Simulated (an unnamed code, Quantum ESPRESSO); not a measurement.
# STM maps of Cr2NO2 MXene, 1 layer, part 2 of 4

Aim: filled- and empty-state images of Cr2NO2 MXene, 1 layer in the Tersoff-Hamann picture.

Quantum ESPRESSO 7.5; plane-wave DFT, PBE, GBRV ultrasoft pseudopotentials; geometry and cross-check by the unnamed code with PAW datasets.

So far. Step 2 (Relaxation with the unnamed code): The relaxation lowers the energy by 123 meV an atom.

## (3) Self-consistent run

Both faces are alike, so no dipole correction is needed.

Level of this step: plane-wave DFT, PBE, GBRV ultrasoft pseudopotentials (Quantum ESPRESSO 7.5).

File scf.in:

```
&control
  prefix = 'scf'
  outdir = './out'
  pseudo_dir = './pseudo'
  calculation = 'scf'
  tprnfor = .true.
/
&system
  ibrav = 0
  nat = 5
  ntyp = 3
  ecutwfc = 40
  ecutrho = 200
  occupations = 'smearing'
  smearing = 'gaussian'
  degauss = 0.01
  nspin = 2
  starting_magnetization(2) = 0.33
/
&electrons
  conv_thr = 1e-07
  mixing_beta = 0.4
  electron_maxstep = 120
  mixing_mode = 'local-TF'
/
ATOMIC_SPECIES
  O   15.9990  o_pbe_v1.2.uspp.F.UPF
  Cr  51.9961  cr_pbe_v1.5.uspp.F.UPF
  N   14.0070  n_pbe_v1.2.uspp.F.UPF
CELL_PARAMETERS angstrom
  2.76447600002749 0.00000000000000 0.00000000000000
  -1.38223800001374 2.39410644417620 0.00000000000000
  0.00000000000000 0.00000000000000 20.28346057970000
ATOMIC_POSITIONS crystal
  O   0.333333333333 0.666666666667 0.386989174827
  Cr  0.666666666667 0.333333333333 0.435275353730
  N   -0.000000000000 -0.000000000000 0.500000000000
  Cr  0.333333333333 0.666666666667 0.564724646270
  O   0.666666666667 0.333333333333 0.613010825173
K_POINTS automatic
  12 12 1 0 0 0
```

On the command line:

```console
$ OMP_NUM_THREADS=1 mpirun -n 4 pw.x -nk 4 -in scf.in > scf.out
```

The program printed:

```text
Program PWSCF v.7.5 starts
[citation notice left out]

     Parallel version (MPI & OpenMP), running on       4 processor cores
     Number of MPI processes:                 4
     Threads/MPI process:                     1

     MPI processes distributed on     1 nodes
[...]
Current dimensions of program PWSCF are:
     Max number of different atomic species (ntypx) = 10
     Max number of k-points (npk) =  40000
     Max angular momentum in pseudopotentials (lmaxx) =  4
     Message from routine setup:
     using ibrav=0 with symmetry is DISCOURAGED, use correct ibrav instead

     K-points division:     npool     =       4
     Subspace diagonalization in iterative solution of the eigenvalue problem:
     a serial algorithm will be used

     G-vector sticks info
     --------------------
     sticks:   dense  smooth     PW     G-vecs:    dense   smooth      PW
     Sum         379     301     91                43379    31007    5469

     Using Slab Decomposition

     bravais-lattice index     =            0
     lattice parameter (alat)  =       5.2241  a.u.
     unit-cell volume          =     905.9306 (a.u.)^3
     number of atoms/cell      =            5
     number of atomic types    =            3
     number of electrons       =        45.00
     number of Kohn-Sham states=           28
     kinetic-energy cutoff     =      40.0000  Ry
     charge density cutoff     =     200.0000  Ry
     scf convergence threshold =      1.0E-07
     mixing beta               =       0.4000
     number of iterations used =            8  local-TF  mixing
     Exchange-correlation= SLA  PW   PBE  PBE
                           (   1   4   3   4   0   0   0)

     celldm(1)=   5.224103  celldm(2)=   0.000000  celldm(3)=   0.000000
     celldm(4)=   0.000000  celldm(5)=   0.000000  celldm(6)=   0.000000

     crystal axes: (cart. coord. in units of alat)
               a(1) = (   1.000000   0.000000   0.000000 )
               a(2) = (  -0.500000   0.866025   0.000000 )
               a(3) = (   0.000000   0.000000   7.337181 )

     reciprocal axes: (cart. coord. in units 2 pi/alat)
               b(1) = (  1.000000  0.577350 -0.000000 )
               b(2) = (  0.000000  1.154701  0.000000 )
               b(3) = (  0.000000 -0.000000  0.136292 )

     PseudoPot. # 1 for O  read from file:
     ./pseudo/o_pbe_v1.2.uspp.F.UPF
     Pseudo is Ultrasoft + core correction, Zval =  6.0
     Generated by new atomic code, or converted to UPF format
     Using radial grid of  737 points,  5 beta functions with:
                l(1) =   0
                l(2) =   0
                l(3) =   1
                l(4) =   1
                l(5) =   2
     Q(r) pseudized with  8 coefficients,  rinner =    0.900   0.900   0.900
                                                       0.900   0.900

     PseudoPot. # 2 for Cr read from file:
     ./pseudo/cr_pbe_v1.5.uspp.F.UPF
     Pseudo is Ultrasoft + core correction, Zval = 14.0
     Generated by new atomic code, or converted to UPF format
     Using radial grid of  857 points,  6 beta functions with:
                l(1) =   0
                l(2) =   0
                l(3) =   1
                l(4) =   1
                l(5) =   2
                l(6) =   2
     Q(r) pseudized with  8 coefficients,  rinner =    0.950   0.950   0.950
                                                       0.950   0.950

     PseudoPot. # 3 for N  read from file:
     ./pseudo/n_pbe_v1.2.uspp.F.UPF
     Pseudo is Ultrasoft + core correction, Zval =  5.0
     Generated by new atomic code, or converted to UPF format
     Using radial grid of  729 points,  4 beta functions with:
                l(1) =   0
                l(2) =   0
                l(3) =   1
                l(4) =   1
     Q(r) pseudized with  8 coefficients,  rinner =    0.900   0.900   0.900

     atomic species   valence    mass     pseudopotential
     O                 6.00    15.99900     O ( 1.00)
     Cr               14.00    51.99610     Cr( 1.00)
     N                 5.00    14.00700     N ( 1.00)

     Starting magnetic structure
     atomic species   magnetization
     O               0.000
     Cr              0.330
     N               0.000

     12 Sym. Ops., with inversion, found

   Cartesian axes

     site n.     atom                  positions (alat units)
         1        O      tau(   1) = (  -0.0000000   0.5773503   2.8394096  )
         2        Cr     tau(   2) = (   0.5000000   0.2886751   3.1936940  )
         3        N      tau(   3) = (   0.0000000   0.0000000   3.6685905  )
         4        Cr     tau(   4) = (  -0.0000000   0.5773503   4.1434869  )
         5        O      tau(   5) = (   0.5000000   0.2886751   4.4977713  )

     number of k points=    19  Gaussian smearing, width (Ry)=  0.0100
                       cart. coord. in units 2pi/alat
        k(    1) = (   0.0000000   0.0000000   0.0000000), wk =   0.0069444
        k(    2) = (   0.0000000   0.0962250   0.0000000), wk =   0.0416667
        k(    3) = (   0.0000000   0.1924501   0.0000000), wk =   0.0416667
        k(    4) = (   0.0000000   0.2886751   0.0000000), wk =   0.0416667
        k(    5) = (   0.0000000   0.3849002   0.0000000), wk =   0.0416667
        k(    6) = (   0.0000000   0.4811252   0.0000000), wk =   0.0416667
        k(    7) = (   0.0000000  -0.5773503   0.0000000), wk =   0.0208333
        k(    8) = (   0.0833333   0.1443376   0.0000000), wk =   0.0416667
        k(    9) = (   0.0833333   0.2405626   0.0000000), wk =   0.0833333
        k(   10) = (   0.0833333   0.3367877   0.0000000), wk =   0.0833333
[...]
k(   19) = (   0.3333333   0.5773503   0.0000000), wk =   0.0138889

     Dense  grid:    43379 G-vectors     FFT dimensions: (  24,  24, 180)

     Smooth grid:    31007 G-vectors     FFT dimensions: (  24,  24, 160)

     Check: negative core charge=   -0.000004
     Generating pointlists ...
     new r_m :   0.2794 (alat units)  1.4597 (a.u.) for type    1
     new r_m :   0.2794 (alat units)  1.4597 (a.u.) for type    2
     new r_m :   0.3084 (alat units)  1.6110 (a.u.) for type    3

     Initial potential from superposition of free atoms

     starting charge      43.0000, renormalised to      45.0000

     negative rho (up, down):  2.423E-03 1.225E-03
     Starting wfcs are   32 randomized atomic wfcs

[...]
negative rho (up, down):  8.436E-04 7.546E-03

[...]
total energy              =    -435.86079895 Ry
     estimated scf accuracy    <       0.00320511 Ry

     total magnetization       =     4.93 Bohr mag/cell
     absolute magnetization    =     5.01 Bohr mag/cell

     iteration #  8     ecut=    40.00 Ry     beta= 0.40
[...]
negative rho (up, down):  8.351E-04 7.574E-03

[...]
total energy              =    -435.86050668 Ry
     estimated scf accuracy    <       0.00193276 Ry

     total magnetization       =     4.93 Bohr mag/cell
     absolute magnetization    =     5.01 Bohr mag/cell

     iteration #  9     ecut=    40.00 Ry     beta= 0.40
[...]
negative rho (up, down):  9.455E-04 7.481E-03

[...]
total energy              =    -435.86057933 Ry
     estimated scf accuracy    <       0.00064163 Ry

     total magnetization       =     4.92 Bohr mag/cell
     absolute magnetization    =     5.00 Bohr mag/cell

     iteration # 10     ecut=    40.00 Ry     beta= 0.40
[...]
negative rho (up, down):  1.936E-03 7.855E-03

[...]
total energy              =    -435.86049986 Ry
     estimated scf accuracy    <       0.00037601 Ry

     total magnetization       =     4.92 Bohr mag/cell
     absolute magnetization    =     5.00 Bohr mag/cell

     iteration # 11     ecut=    40.00 Ry     beta= 0.40
[...]
negative rho (up, down):  2.135E-03 7.925E-03

[...]
total energy              =    -435.86056903 Ry
     estimated scf accuracy    <       0.00065960 Ry

     total magnetization       =     4.93 Bohr mag/cell
     absolute magnetization    =     5.00 Bohr mag/cell

     iteration # 12     ecut=    40.00 Ry     beta= 0.40
[...]
negative rho (up, down):  2.633E-03 8.070E-03

[...]
total energy              =    -435.86057848 Ry
     estimated scf accuracy    <       0.00021068 Ry

     total magnetization       =     4.92 Bohr mag/cell
     absolute magnetization    =     5.00 Bohr mag/cell

     iteration # 13     ecut=    40.00 Ry     beta= 0.40
[...]
negative rho (up, down):  2.714E-03 8.013E-03

[...]
total energy              =    -435.86062710 Ry
     estimated scf accuracy    <       0.00002255 Ry

     total magnetization       =     4.92 Bohr mag/cell
     absolute magnetization    =     5.00 Bohr mag/cell

     iteration # 14     ecut=    40.00 Ry     beta= 0.40
[...]
negative rho (up, down):  2.745E-03 7.967E-03

[...]
total energy              =    -435.86062846 Ry
     estimated scf accuracy    <       0.00002060 Ry

     total magnetization       =     4.92 Bohr mag/cell
     absolute magnetization    =     5.00 Bohr mag/cell

     iteration # 15     ecut=    40.00 Ry     beta= 0.40
[...]
negative rho (up, down):  2.745E-03 7.965E-03

[...]
total energy              =    -435.86062957 Ry
     estimated scf accuracy    <       0.00000183 Ry

     total magnetization       =     4.92 Bohr mag/cell
     absolute magnetization    =     5.00 Bohr mag/cell

     iteration # 16     ecut=    40.00 Ry     beta= 0.40
[...]
negative rho (up, down):  2.746E-03 7.968E-03

[...]
total energy              =    -435.86063035 Ry
     estimated scf accuracy    <       0.00000104 Ry

     total magnetization       =     4.92 Bohr mag/cell
     absolute magnetization    =     5.00 Bohr mag/cell

     iteration # 17     ecut=    40.00 Ry     beta= 0.40
[...]
negative rho (up, down):  2.745E-03 7.967E-03

     Magnetic moment per site  (integrated on atomic sphere of radius R)
     atom   1 (R=0.279)  charge=  5.2041  magn=  0.0399
     atom   2 (R=0.279)  charge= 10.6255  magn=  1.9314
     atom   3 (R=0.308)  charge=  4.5721  magn=  0.0005
     atom   4 (R=0.279)  charge= 10.6255  magn=  1.9314
     atom   5 (R=0.279)  charge=  5.2041  magn=  0.0399

[...]
End of self-consistent calculation

 ------ SPIN UP ------------

          k = 0.0000 0.0000 0.0000 (  3845 PWs)   bands (ev):

   -73.1273 -73.1176 -44.5049 -44.4114 -44.3182 -44.3182 -44.3127 -44.3127
   -19.5157 -19.3129 -15.7961  -7.3576  -5.5954  -5.3912  -5.3912  -4.8380
    -4.8380  -2.5666  -1.3653  -1.3653  -1.1000  -1.1000  -0.9274  -0.9274
    -0.1450   0.4248   2.1980   2.1980

          k = 0.0000 0.0962 0.0000 (  3859 PWs)   bands (ev):

   -73.1238 -73.1144 -44.4987 -44.4102 -44.3419 -44.3378 -44.3243 -44.3177
   -19.4399 -19.2587 -15.7540  -7.2572  -5.7221  -5.3252  -5.2376  -5.1202
    -4.7962  -2.3356  -2.1965  -1.9606  -1.0908  -0.9550  -0.7574  -0.5079
     0.1159   0.3709   2.1417   2.2143

          k = 0.0000 0.1925 0.0000 (  3899 PWs)   bands (ev):

   -73.1139 -73.1054 -44.4815 -44.4282 -44.4071 -44.3835 -44.3407 -44.3317
   -19.2386 -19.1123 -15.6183  -7.0171  -5.9011  -5.6303  -5.1607  -4.8763
    -4.7012  -3.5074  -2.5540  -2.2908  -1.1883  -0.9614  -0.5337   0.0423
     0.1380   0.5489   2.2061   2.2354

          k = 0.0000 0.2887 0.0000 (  3875 PWs)   bands (ev):

   -73.1004 -73.0932 -44.5131 -44.4992 -44.4568 -44.3821 -44.3626 -44.3510
   -18.9811 -18.9170 -15.3707  -6.8777  -6.0182  -5.8521  -5.0064  -4.7987
    -4.6196  -4.4885  -2.8937  -2.8387  -1.1197  -0.8568  -0.5718   0.1151
     0.3151   0.6851   2.2260   2.5792

          k = 0.0000 0.3849 0.0000 (  3867 PWs)   bands (ev):

   -73.0866 -73.0811 -44.6047 -44.5897 -44.4310 -44.3843 -44.3745 -44.3705
   -18.7494 -18.7292 -15.0211  -6.9976  -6.3903  -6.0226  -5.0924  -4.9977
    -4.5735  -4.3579  -3.3533  -2.8999  -1.2036  -0.7139  -0.6001   0.1663
     0.2852   0.6302   2.1672   2.4867

          k = 0.0000 0.4811 0.0000 (  3887 PWs)   bands (ev):

   -73.0764 -73.0724 -44.6719 -44.6553 -44.4099 -44.4000 -44.3849 -44.3704
   -18.6018 -18.5953 -14.6697  -7.5465  -6.6020  -6.0481  -5.0868  -4.8586
    -4.5985  -4.5537  -3.4342  -2.7182  -1.3260  -0.7963  -0.2811   0.1031
     0.1702   0.6407   2.0544   2.3247

[...]
the Fermi energy is     0.4371 ev

!    total energy              =    -435.86063051 Ry
     estimated scf accuracy    <       0.00000004 Ry
     smearing contrib. (-TS)   =      -0.00262502 Ry
     internal energy E=F+TS    =    -435.85800549 Ry

     The total energy is F=E-TS. E is the sum of the following terms:
     one-electron contribution =   -3737.42962820 Ry
     hartree contribution      =    1871.49727390 Ry
     xc contribution           =     -65.17779753 Ry
     ewald contribution        =    1495.25214634 Ry

     total magnetization       =     4.92 Bohr mag/cell
     absolute magnetization    =     5.00 Bohr mag/cell

     convergence has been achieved in  17 iterations

     negative rho (up, down):  2.745E-03 7.967E-03

     Forces acting on atoms (cartesian axes, Ry/au):

     atom    1 type  1   force =     0.00000000   -0.00000000   -0.00213793
     atom    2 type  2   force =    -0.00000000   -0.00000000    0.00161460
     atom    3 type  3   force =     0.00000000    0.00000000    0.00000000
     atom    4 type  2   force =     0.00000000    0.00000000   -0.00161460
     atom    5 type  1   force =    -0.00000000    0.00000000    0.00213793

     Total force =     0.003789     Total SCF correction =     0.000321

[...]
=------------------------------------------------------------------------------=
   JOB DONE.
=------------------------------------------------------------------------------=
```

Numbers from this step:

* free energy: -5930.1860 eV
* energy at zero smearing: -5930.1681 eV
* Fermi energy: 0.4371 eV
* magnetization: 4.92 μB
* absolute magnetization: 5 μB
* site moments: 0.0399, 1.931, 5.00e-4, 1.931, 0.0399 μB

Routines nest. By routine:

```csv
routine,calls
PWSCF,1
electrons,1
c_bands,17
cegterg,170
h_psi,723
fftw,28264
vloc_psi,723
sum_band,17
mix_rho,17
ffts,2038
calbec,933
add_vuspsi,723
s_psi,723
h_psi:calbec,723
```

## (4) Electrostatic potential

The electrostatic potential (plot_num = 11) is written and averaged over planes.

File pot.in:

```
&inputpp
  prefix = 'scf'
  outdir = './out'
  filplot = 'pot.dat'
  plot_num = 11
/
```

On the command line:

```console
$ OMP_NUM_THREADS=1 mpirun -n 4 pp.x -in pot.in > pot.out
```

The program printed:

```text
[banner, memory and clock lines left out]
Program POST-PROC v.7.5 starts

          URL

     ./out/scf.save/

     IMPORTANT: XC functional enforced from input :
     Exchange-correlation= PBE
                           (   1   4   3   4   0   0   0)
     Any further DFT definition will be discarded
     Please, verify this is what you really want

     Check: negative core charge=   -0.000004

     negative rho (up, down):  2.745E-03 7.967E-03

     Calling punch_plot, plot_num =  11
     Writing data to file  pot.dat
     Message from routine chdens:
     namelist plot not found or invalid, exiting
```

This step gave:

```
work function of the upper face                                       : 6.394 eV
slope of the potential above                                          : -4.41e-7 eV/Å
upper vacuum line continued to the top atoms, over the Fermi level    : 6.394 eV
work function of the lower face                                       : 6.394 eV
slope of the potential below                                          : -1.27e-6 eV/Å
lower vacuum line continued to the bottom atoms, over the Fermi level : 6.394 eV
```

Electrostatic potential energy of an electron; zero at the Fermi level. The potential energy, planar mean by z:

```csv
z (Å),"potential energy, planar mean (eV)"
0.0,6.39
0.5,6.39
1.0,6.39
1.5,6.39
2.0,6.39
2.5,6.39
3.0,6.39
3.5,6.39
4.0,6.39
4.5,6.39
5.0,6.39
5.5,6.39
6.0,6.36
6.5,6.20
7.0,5.13
7.5,-2.58
8.0,-11.9
8.5,-18.4
9.0,-22.4
9.5,-7.46
10.0,-11.2
10.5,-7.52
11.0,-13.3
11.5,-24.4
12.0,-13.3
12.5,-10.1
13.0,2.45
13.5,5.84
14.0,6.31
14.5,6.38
15.0,6.39
15.5,6.39
16.0,6.39
16.5,6.39
17.0,6.39
17.5,6.39
18.0,6.39
18.5,6.39
19.0,6.39
19.5,6.39
20.0,6.39
```

The vacuum is flat to 0.1 meV/Å, so its level is well defined. Inside the slab the curve depends on the local part of the pseudopotentials; only the vacuum level has a meaning of its own.

(Continued in part 3 of 4.)

[Logs are printed without paths, hosts, clocks, repeated set-up lines and the standing remarks that a program may print on its own settings, such as how far it seeks lower states.]

[Hosts, paths, dates, database ids (printed as entryN), source tags and the programs' standing remarks are cut or masked in the printed files.]

[Maps of the electrostatic potential energy from the unnamed code leave out the sawtooth potential of an applied field or a dipole correction, so their vacuum need not be flat; planar profiles and work functions include it.]
